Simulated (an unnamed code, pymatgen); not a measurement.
**Ca₄Mg₂SnW: calculated diffraction lines**

Space group Amm2 (no. 38), a = 5.2122 Å, b = 7.0711 Å, c = 11.6689 Å.

```
site  atom    x       y       z
  2b     W  1/2     1/2  0.1784
  2b    Sn  1/2     1/2  0.6650
  4d    Ca    0  0.2590  0.0973
  4e    Ca  1/2  0.2474  0.9080
  2a    Mg    0     1/2  0.3184
  2a    Mg    0     1/2  0.8295
```

A made-up structure: cell and coordinates come from a PBE relaxation of a made-up starting structure.

Predict the lines for neutrons of λ = 1.5402 Å, 2° to 35° (lines of intensity 2 or more), with no thermal factor.

```csv
2θ (°),d (Å),I,hkl
15.169,5.8344,2.9,002
29.510,3.0237,20.1,022
30.613,2.9172,11.0,004
34.248,2.6155,100.0,122
34.375,2.6061,33.0,200
```

The strongest lines are 122 at 34.25°, 200 at 34.38° and 022 at 29.51°. Calculated with pymatgen: kinematic powder neutron diffraction, constant wavelength, bound coherent scattering lengths of natural elements, Lorentz factor 1/(sin² θ cos θ), nuclear scattering alone.

Intensity goes as |F|² × multiplicity × Lorentz factor, with F = Σ b exp(−B s²) × Σ exp 2πi(hx + ky + lz) over the elements, s = sin θ/λ (b in fm):

| hkl | s (Å⁻¹) | W: b·T × phase sum | Sn: b·T × phase sum | Ca: b·T × phase sum | Mg: b·T × phase sum | abs F | m | L | I |
| --- | --- | --- | --- | --- | --- | --- | --- | --- | --- |
| 122 | 0.191 | 4.86 × (1.24-1.57i) | 6.22 × (0.96-1.75i) | 4.70 × (0.25-7.39i) | 5.38 × (-2.39-3.20i) | 70.5 | 8 | 12.1 | 100.0 |
| 200 | 0.192 | 4.86 × (2.00) | 6.22 × (2.00) | 4.70 × (8.00) | 5.38 × (4.00) | 81.3 | 2 | 12.0 | 33.0 |
| 002 | 0.086 | 4.86 × (-1.24+1.57i) | 6.22 × (-0.96+1.75i) | 4.70 × (2.98+0.10i) | 5.38 × (-2.39-3.20i) | 11.0 | 2 | 57.9 | 2.9 |

For 122, |F| is 87 % of what all atoms in phase would give; for 002 it is 14 %.

What the underlying runs cost (Ca4Mg2SnW), all on 4 threads of Arm Neoverse V2, shared host:

| program | run | level | atoms | k-mesh | cutoff | wall time |
| --- | --- | --- | --- | --- | --- | --- |
| pymatgen | neutron powder pattern | – | – | – | – | 1.1 s |
| unnamed code | cell relaxation | PBE | 8 | 5×5×5 | 420 eV | 53 s |

[Logs are printed without paths, hosts, clocks, repeated set-up lines and the standing remarks that a program may print on its own settings, such as how far it seeks lower states.]

[A formula made up here can match a known compound.]
